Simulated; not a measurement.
# Charge trapping in a frame of liquid 96GeO2-4CaO (mol %) from 2500 K (71 atoms), part 3 of 5

Does an extra electron or hole in a frame of liquid 96GeO2-4CaO (mol %) from 2500 K (71 atoms) stay spread out, or do the atoms trap it?

Kohn-Sham DFT, revPBE, PAW (set soft_2), plane waves.

The cell: 23 Ge, 1 Ca and 47 O. The starting topology of bonds comes from the classical model. Sampling is at Γ alone, for a cell whose shortest periodic width is 10 Å. The liquid is relaxed first.

So far. Step 3 (Relaxation): The relaxation converged after 20 steps, 26.6 eV below its start, with a largest force component of 0.042 eV/Å. Step 5 (An extra electron, atoms held): An extra electron, atoms held: the energy stands 5.35 eV above that of the reference, with a moment of 0.90 μB.

### 6. An extra electron, atoms relaxed

The atoms now respond to the charge; the energy gained comes from screening by the atoms, from trapping if the charge localises, and from any strain left in the reference.

input.yaml

```yaml
crystal:
  lattice:
    - [10.367, 0.0, 0.0]
    - [0.0, 10.367, 0.0]
    - [0.0, 0.0, 10.367]
  atoms:
    [... the 71 atom lines of step 4 ...]
total_charge: -1
kpoints:
  mp_grid: { grid: [1, 1, 1] }
hamiltonian:
  xc: revpbe
scf:
  occupations: { method: fermi_dirac, width: 0.01 }
  lower_state_search: "off"
output:
  forces: true
magnetization:
  spin_polarized: true
  initial_magnetization: 1
relax:
  f_tol: 0.05
  max_steps: 90
```

Started as:

```console
$ dft run input.yaml --threads 4 --pin off --max-ram 8192MiB --backend cpu --events-out ev --progress --plain --runs-dir out
```

Numbers of over 12 decimals in the logs are rounded to 6 here.

The program printed:

```text
[...]
Crystal: 71 atoms, lattice volume = 1114.190 Å³
Basis set: ecut = 420 eV, 21879 PW (Γ), exchange–correlation on 144×144×144 points (8 copies of the dense FFT grid, shifted against one another)
Bands: 379, of which v1, the nominal top of the filled ones, is band 308 counted from 1 (307 counted from 0)
Symmetry: 1 space group operations
[...]
k-points: 1
[...]
Starting moments: Σ|m| = 1 μB on 71 of 71 sites
[...]
SCF iter   1: F=—  HF=-127433.481904 eV  |F-HF|=—  |Δ(HF+E_count)|=         —  Δρ=4.47e-2 (↑4.47e-2 ↓4.31e-2)  dr2=7.63e1  dr2_m=4.41e-1  M=1.000 μB ∫|m|=1.084 μB  β_m=1.00  ethr=3.10e-3  ⟨swp⟩=8.0  Hψ=3122  notcnv=0  defer=63
[...]
SCF iter   2: F=—  HF=-127420.233610 eV  |F-HF|=—  |Δ(HF+E_count)|=         —  Δρ=2.65e-2 (↑2.59e-2 ↓2.65e-2)  dr2=1.87e1  dr2_m=2.72e-1  M=0.257 μB ∫|m|=0.327 μB  β_m=0.30  ethr=3.10e-3  ⟨swp⟩=2.5  Hψ=1504  notcnv=0  defer=129
[...]
SCF iter  15: F=—  HF=-127417.055756 eV  |F-HF|=—  |Δ(HF+E_count)|=   2.99e-4  Δρ=2.29e-4 (↑2.29e-4 ↓2.28e-4)  dr2=3.05e-8  dr2_m=5.32e-4  M=0.658 μB ∫|m|=0.720 μB  β_m=0.30  ethr=9.56e-12  ⟨swp⟩=3.0  Hψ=1958  notcnv=0
[...]
SCF iter  17: F=—  HF=-127417.056766 eV  |F-HF|=—  |Δ(HF+E_count)|=   7.43e-4  Δρ=1.55e-4 (↑1.55e-4 ↓1.55e-4)  dr2=6.77e-7  dr2_m=2.47e-4  M=0.801 μB ∫|m|=0.886 μB  β_m=0.59  ethr=4.95e-12  ⟨swp⟩=4.0  Hψ=2285  notcnv=0
[...]
SCF iter  20: F=-127417.057236 eV  HF=-127417.057235 eV  |F-HF|=1.65e-6  |Δ(HF+E_count)|=   1.27e-5  Δρ=1.35e-5 (↑1.35e-5 ↓1.35e-5)  dr2=1.70e-7  dr2_m=1.81e-6  M=0.891 μB ∫|m|=1.000 μB  β_m=0.60  ethr=4.95e-12  ⟨swp⟩=1.0  Hψ=3016  notcnv=0
SCF iter  21: F=-127417.057238 eV  HF=-127417.057238 eV  |F-HF|=2.61e-7  |Δ(HF+E_count)|=   3.14e-6  Δρ=4.00e-6 (↑4.00e-6 ↓3.72e-6)  dr2=3.60e-7  dr2_m=7.36e-8  M=0.895 μB ∫|m|=1.006 μB  ethr=4.95e-12  ⟨swp⟩=1.0  Hψ=2726  notcnv=0
SCF 1 converged in 21 iterations: F = -127417.057238 eV  dr2 = 3.60e-7
[...]
relax step   1: F+E_penalty+E_count = -127417.05723756 eV  Δ(F+E_penalty+E_count) = +0.000e0 eV  max|allowed force component| = 4.251e-1 eV/Å  Δτ_max = 0.0000 Å  (21 SCF iters, dr2 threshold 6.25e-5 eV, accepted)
[...]
relax step   2: F+E_penalty+E_count = -127417.08813061 eV  Δ(F+E_penalty+E_count) = -3.089e-2 eV  max|allowed force component| = 2.518e-1 eV/Å  Δτ_max = 0.0389 Å  (6 SCF iters, dr2 threshold 1.13e-5 eV, accepted)
[...]
relax step   3: F+E_penalty+E_count = -127417.10339357 eV  Δ(F+E_penalty+E_count) = -1.526e-2 eV  max|allowed force component| = 6.916e-2 eV/Å  Δτ_max = 0.0282 Å  (7 SCF iters, dr2 threshold 3.96e-6 eV, accepted)
[...]
relax step   4: F+E_penalty+E_count = -127417.10815834 eV  Δ(F+E_penalty+E_count) = -4.765e-3 eV  max|allowed force component| = 5.486e-2 eV/Å  Δτ_max = 0.0457 Å  (9 SCF iters, accepted)
[...]
relax step   5: F+E_penalty+E_count = -127417.11054509 eV  Δ(F+E_penalty+E_count) = -2.387e-3 eV  max|allowed force component| = 3.137e-2 eV/Å  Δτ_max = 0.0117 Å  (8 SCF iters, accepted)
SCF converged after 8 iterations
Magnetization: 0.9415 μB (307.9708 up, 307.0292 down)
Absolute magnetization: 1.0169 μB (∫|ρ↑−ρ↓|, with the PAW one-centre terms)
[...]
Per-site moments (μB) at R_I (Å): [(0.00168454, 0.725486), (0.00218852, 0.723155), (0.010049, 0.720929), (0.00547373, 0.729478), (0.00826076, 0.725028), [...]
Free energy (F): -127417.110545 eV
[...]
Internal energy: -127417.107903 eV  (E = F + TS)
E sigma→0 (E₀):  -127417.109224 eV
Entropy (-TS):   -0.002642 eV (-0.037 meV/atom)
Fermi energy:    5.305073 eV
[...]
Σ components = -127417.110545   (vs F -127417.110545, Δ=0.00e0)
--- Forces (eV/Å), atoms counted from 1 ---
  atom   1  Ge     0.00461159     0.00253395     0.00291271
  atom   2  Ge    -0.00636093     0.00631531    -0.00618389
  atom   3  Ge    -0.01292298    -0.02512644    -0.01674277
  atom   4  Ge    -0.00623385     0.00441977     0.00644981
[...]
atom  71  O     -0.00203563    -0.00894191     0.00644361
  max |Σ_I F_I| component: 4.98e-5 eV/Å
--- Relaxed structure (5 steps of the walk, 5 accepted, 0 SCFs on fresh bases) ---
  F+E_penalty+E_count = -127417.11054509 eV   max|allowed force component| = 3.137e-2 eV/Å
  atoms:
    - { symbol: Ge, position: [0.586817, 0.650517, 0.625145] }
    - { symbol: Ge, position: [0.496685, 0.550629, 0.354919] }
    - { symbol: Ge, position: [0.083674, 0.208701, 0.023901] }
    - { symbol: Ge, position: [0.811503, 0.105081, 0.417404] }
[...]
- { symbol: O, position: [0.912776, 0.971222, 0.387003] }
```

Run time: 2.2 min. Hardware: 4 threads of Arm Neoverse V1, shared host; peak memory 2.4 GiB; 8.6 min of CPU time.

The relaxation converged after 5 steps, 0.0533 eV below its start, with a largest force component of 0.031 eV/Å.

An extra electron, atoms relaxed: the energy stands 5.30 eV above that of the reference, with a moment of 0.94 μB.

### 7. An extra electron, levels at the relaxed geometry

A single point at the new geometry gives levels and spin density.

input.yaml

```yaml
crystal:
  lattice:
    - [10.367, 0.0, 0.0]
    - [0.0, 10.367, 0.0]
    - [0.0, 0.0, 10.367]
  atoms:
    - { symbol: Ge, position: [0.58682, 0.65052, 0.62515] }
    - { symbol: Ge, position: [0.49669, 0.55063, 0.35492] }
    - { symbol: Ge, position: [0.08367, 0.2087, 0.0239] }
    - { symbol: Ge, position: [0.8115, 0.10508, 0.4174] }
    - { symbol: Ge, position: [0.55287, 0.13704, 0.21644] }
    - { symbol: Ge, position: [0.01189, 0.84257, 0.76762] }
    [... 59 atom lines left out ...]
    - { symbol: O, position: [0.86825, 0.48173, 0.06604] }
    - { symbol: O, position: [0.97505, 0.49675, 0.30378] }
    - { symbol: O, position: [0.85083, 0.73547, 0.20091] }
    - { symbol: O, position: [0.22106, 0.10675, 0.05053] }
    - { symbol: O, position: [0.00774, 0.67479, 0.75556] }
    - { symbol: O, position: [0.91278, 0.97122, 0.387] }
total_charge: -1
kpoints:
  mp_grid: { grid: [1, 1, 1] }
hamiltonian:
  xc: revpbe
scf:
  occupations: { method: fermi_dirac, width: 0.01 }
  lower_state_search: "off"
output:
  forces: true
  stress: true
  populations: true
  dos:
    method: { smearing: { sigma: 0.15 } }
    de: 0.1
    projected: { site_lists: { Ca: [Ca], Ge: [Ge], O: [O] } }
  eigenvalues: true
  write_density: true
  write_potential: true
  volumetric_format: npy
magnetization:
  spin_polarized: true
  initial_magnetization: 1
```

The program printed:

```text
[...]
Crystal: 71 atoms, lattice volume = 1114.190 Å³
Basis set: ecut = 420 eV, 21879 PW (Γ), exchange–correlation on 144×144×144 points (8 copies of the dense FFT grid, shifted against one another)
Bands: 379, of which v1, the nominal top of the filled ones, is band 308 counted from 1 (307 counted from 0)
Symmetry: 1 space group operations
[...]
k-points: 1
[...]
Starting moments: Σ|m| = 1 μB on 71 of 71 sites
[...]
SCF iter   1: F=—  HF=-127433.321253 eV  |F-HF|=—  |Δ(HF+E_count)|=         —  Δρ=4.45e-2 (↑4.45e-2 ↓4.30e-2)  dr2=7.59e1  dr2_m=4.29e-1  M=1.000 μB ∫|m|=1.071 μB  β_m=1.00  ethr=3.10e-3  ⟨swp⟩=7.0  Hψ=3154  notcnv=0  defer=64
[...]
SCF iter  14: F=—  HF=-127417.108793 eV  |F-HF|=—  |Δ(HF+E_count)|=   5.64e-4  Δρ=3.01e-4 (↑3.01e-4 ↓3.01e-4)  dr2=2.05e-7  dr2_m=9.23e-4  M=0.800 μB ∫|m|=0.875 μB  β_m=0.30  ethr=8.53e-11  ⟨swp⟩=4.0  Hψ=2053  notcnv=0  defer=130
[...]
spin-set hold released at iteration 14 (site moments contracting): the magnetisation degrees of freedom join the quasi-Newton model from the next iteration; the mixer history was flushed
SCF iter  15: F=—  HF=-127417.109243 eV  |F-HF|=—  |Δ(HF+E_count)|=   4.50e-4  Δρ=2.69e-4 (↑2.69e-4 ↓2.66e-4)  dr2=8.40e-7  dr2_m=7.29e-4  M=0.833 μB ∫|m|=0.914 μB  β_m=0.29  ethr=3.34e-11  ⟨swp⟩=4.0  Hψ=2151  notcnv=0  defer=130
[...]
SCF iter  24: F=-127417.110549 eV  HF=-127417.110549 eV  |F-HF|=3.93e-10  |Δ(HF+E_count)|=   1.32e-9  Δρ=2.21e-7 (↑2.21e-7 ↓2.20e-7)  dr2=1.09e-10  dr2_m=4.64e-10  M=0.941 μB ∫|m|=1.058 μB  ethr=1.00e-12  ⟨swp⟩=5.0  Hψ=3463  notcnv=0
SCF 1 converged in 24 iterations: F = -127417.110549 eV  dr2 = 1.09e-10
[...]
SCF converged after 24 iterations
Magnetization: 0.9415 μB (307.9707 up, 307.0293 down)
Absolute magnetization: 1.0169 μB (∫|ρ↑−ρ↓|, with the PAW one-centre terms)
[...]
Per-site moments (μB) at R_I (Å): [(0.00168483, 0.725491), (0.00218842, 0.723159), (0.010046, 0.720924), (0.00547599, 0.729501), (0.00826292, 0.725037), [...]
Free energy (F): -127417.110549 eV
[...]
Internal energy: -127417.107905 eV  (E = F + TS)
E sigma→0 (E₀):  -127417.109227 eV
Entropy (-TS):   -0.002644 eV (-0.037 meV/atom)
Fermi energy:    5.305128 eV
[...]
--- Forces (eV/Å), atoms counted from 1 ---
  atom   1  Ge     0.00392532     0.00106600     0.00213903
  atom   2  Ge    -0.00796822     0.00646613    -0.00680181
  atom   3  Ge    -0.01201883    -0.02453865    -0.01665409
  atom   4  Ge    -0.00484002     0.00338973     0.00690121
  atom   5  Ge     0.00553234     0.00197111    -0.00460371
  atom   6  Ge     0.00492911     0.01605267    -0.00707613
  atom   7  Ge     0.01277404     0.00917164    -0.01686677
  atom   8  Ge    -0.00520837    -0.00830098    -0.00728165
  atom   9  Ge    -0.00371519     0.01920706     0.00378264
  atom  10  Ge     0.00027992    -0.00431924    -0.01161503
  atom  11  Ge     0.00048288    -0.01074003     0.01680724
  atom  12  Ge    -0.00515650    -0.02491312     0.00387297
  atom  13  Ge    -0.00896059     0.00677694     0.00282168
  atom  14  Ge    -0.00403081     0.00756411    -0.00597161
[...]
atom  70  O      0.01037337     0.00188945     0.00911186
  atom  71  O     -0.00279600    -0.00828087     0.00697588
  max |Σ_I F_I| component: 4.46e-6 eV/Å
--- Stress (GPa, compression-positive) ---
       -0.671623       0.085788      -0.144190
        0.085788       0.676509      -0.080153
       -0.144190      -0.080153       1.038750
  P = ⅓ Tr σ = 0.3479 GPa (3.479 kbar)
--- Band table (eV) ---
[...]
--- Löwdin populations: 71 sites ---
  site symbol       q [e]    m [muB]
     0     Ge     12.4313     0.0093
     1     Ge     12.4415     0.0122
     2     Ge     12.4614     0.0410
[...]
70      O      6.7358     0.0056
  spilling = 0.005525 (of n_electrons = 615.000000)
```

Elapsed: 84 s, on 4 threads; peak memory 2.4 GiB; 5.5 min of CPU time.

An extra electron, levels at the relaxed geometry: the energy stands 5.30 eV above that of the reference, with a moment of 0.94 μB.

The levels nearest the highest filled one (over half full), pooled over k-points and spins:

```csv
level less the highest filled one (eV),occupation
-1.63,1
-1.40,1
-1.40,1
0,0.971
0.07,0.029
1.46,0
1.55,0
1.64,0
```

Spin density in the ac plane at fractional y = 0.329, with atoms of Ge and Ca and O within 0.2 Å of it.

Ten even steps from '0' (-0.81 × 1e-2 e/Å³) to '9' (4.02 × 1e-2 e/Å³), each cell a mean:
```
11139521111111111111111111111
11125311111111111111111111111
11111111111111111111111111111
11111111111111111111111111111
11111111111111111111111111111
11111111111111111111111111111
11111111111111111111111111111
11111111111221112111111111111
11111111111121111111111111111
11111111111111111111111111111
11111111121111111111111111111
11111111111111111111111111111
11111111111111111111111111111
21111111111111111111111111111
22112211222111111111111111112
11113311121111111111111111122
01112111111111111111111111121
12111111111111111111111111222
11111111111111111111111111122
11111111111111111111111111111
11111111111111111111111111111
11111111111111111111111111111
11111111111111111111111111111
11113211111111111111111111111
```
Columns run along a (10.4 Å), rows up along c (10.4 Å). Atoms in or near the plane, at fractional coordinates: Ge at (0.01, 0.30), Ca at (0.06, 0.72), O at (0.18, 0.34), O at (0.58, 0.66).

### 8. Neutral at the geometry of the electron

The neutral cell at the new geometry gives the energy of that geometry without the charge.

input.yaml

```yaml
crystal:
  lattice:
    - [10.367, 0.0, 0.0]
    - [0.0, 10.367, 0.0]
    - [0.0, 0.0, 10.367]
  atoms:
    [... the 71 atom lines of step 7 ...]
kpoints:
  mp_grid: { grid: [1, 1, 1] }
hamiltonian:
  xc: revpbe
scf:
  occupations: { method: fermi_dirac, width: 0.05 }
output:
  forces: true
  stress: true
  populations: true
  dos:
    method: { smearing: { sigma: 0.15 } }
    de: 0.1
    projected: { site_lists: { Ca: [Ca], Ge: [Ge], O: [O] } }
  eigenvalues: true
```

The program printed:

```text
[...]
Crystal: 71 atoms, lattice volume = 1114.190 Å³
Basis set: ecut = 420 eV, 21879 PW (Γ), exchange–correlation on 144×144×144 points (8 copies of the dense FFT grid, shifted against one another)
Bands: 378, of which v1, the nominal top of the filled ones, is band 307 counted from 1 (306 counted from 0)
Symmetry: 1 space group operations
[...]
k-points: 1
[...]
SCF iter   1: F=—  HF=-127422.388743 eV  |F-HF|=—  |Δ(HF+E_count)|=         —  Δρ=4.40e-3  dr2=2.89e-1  ethr=1.77e-3  ⟨swp⟩=6.0  Hψ=1443  notcnv=0  defer=45
[...]
SCF iter   9: F=—  HF=-127422.348195 eV  |F-HF|=—  |Δ(HF+E_count)|=   9.51e-7  Δρ=3.98e-6  dr2=1.56e-7  ethr=2.62e-10  ⟨swp⟩=2.0  Hψ=603  notcnv=0  defer=64
SCF iter  10: F=-127422.348195 eV  HF=-127422.348195 eV  |F-HF|=3.23e-8  |Δ(HF+E_count)|=   2.57e-7  Δρ=1.70e-6  dr2=3.13e-8  ethr=1.63e-11  ⟨swp⟩=11.0  Hψ=1870  notcnv=0
SCF 1 converged in 10 iterations: F = -127422.348195 eV  dr2 = 3.13e-8
[...]
SCF converged after 10 iterations
Free energy (F): -127422.348195 eV
[...]
Internal energy: -127422.348180 eV  (E = F + TS)
E sigma→0 (E₀):  -127422.348187 eV
Entropy (-TS):   -0.000015 eV (-0.000 meV/atom)
Fermi energy:    4.598801 eV
[...]
Σ components = -127422.348195   (vs F -127422.348195, Δ=0.00e0)
--- Forces (eV/Å), atoms counted from 1 ---
  atom   1  Ge     0.04645755    -0.11640471    -0.04312023
  atom   2  Ge     0.09355032    -0.07322397     0.15254657
  atom   3  Ge    -0.19594827     0.18809643    -0.02367848
  atom   4  Ge     0.10501247    -0.02472316     0.08059897
[...]
atom  71  O     -0.07204794     0.08906319    -0.00709353
  max |Σ_I F_I| component: 2.97e-5 eV/Å
--- Stress (GPa, compression-positive) ---
       -1.530224       0.168088      -0.147771
        0.168088      -0.164011      -0.048309
       -0.147771      -0.048310       0.183523
  P = ⅓ Tr σ = -0.5036 GPa (-5.036 kbar)
--- Band table (eV) ---
[...]
--- Löwdin populations: 71 sites ---
  site symbol       q [e]
     0     Ge     12.4143
     1     Ge     12.4225
     2     Ge     12.4199
[...]
70      O      6.7302
  spilling = 0.005512 (of n_electrons = 614.000000)
```

Elapsed: 17 s, on 4 threads; peak memory 1.5 GiB.

Neutral at the geometry of the electron: the energy stands 0.0588 eV above that of the reference.

(Part 3 of 5 ends here.)

[Logs are printed without paths, hosts, clocks, repeated set-up lines and the standing remarks that a program may print on its own settings, such as how far it seeks lower states.]

[Hosts, paths, dates, database ids (printed as entryN), source tags and the programs' standing remarks are cut or masked in the printed files.]
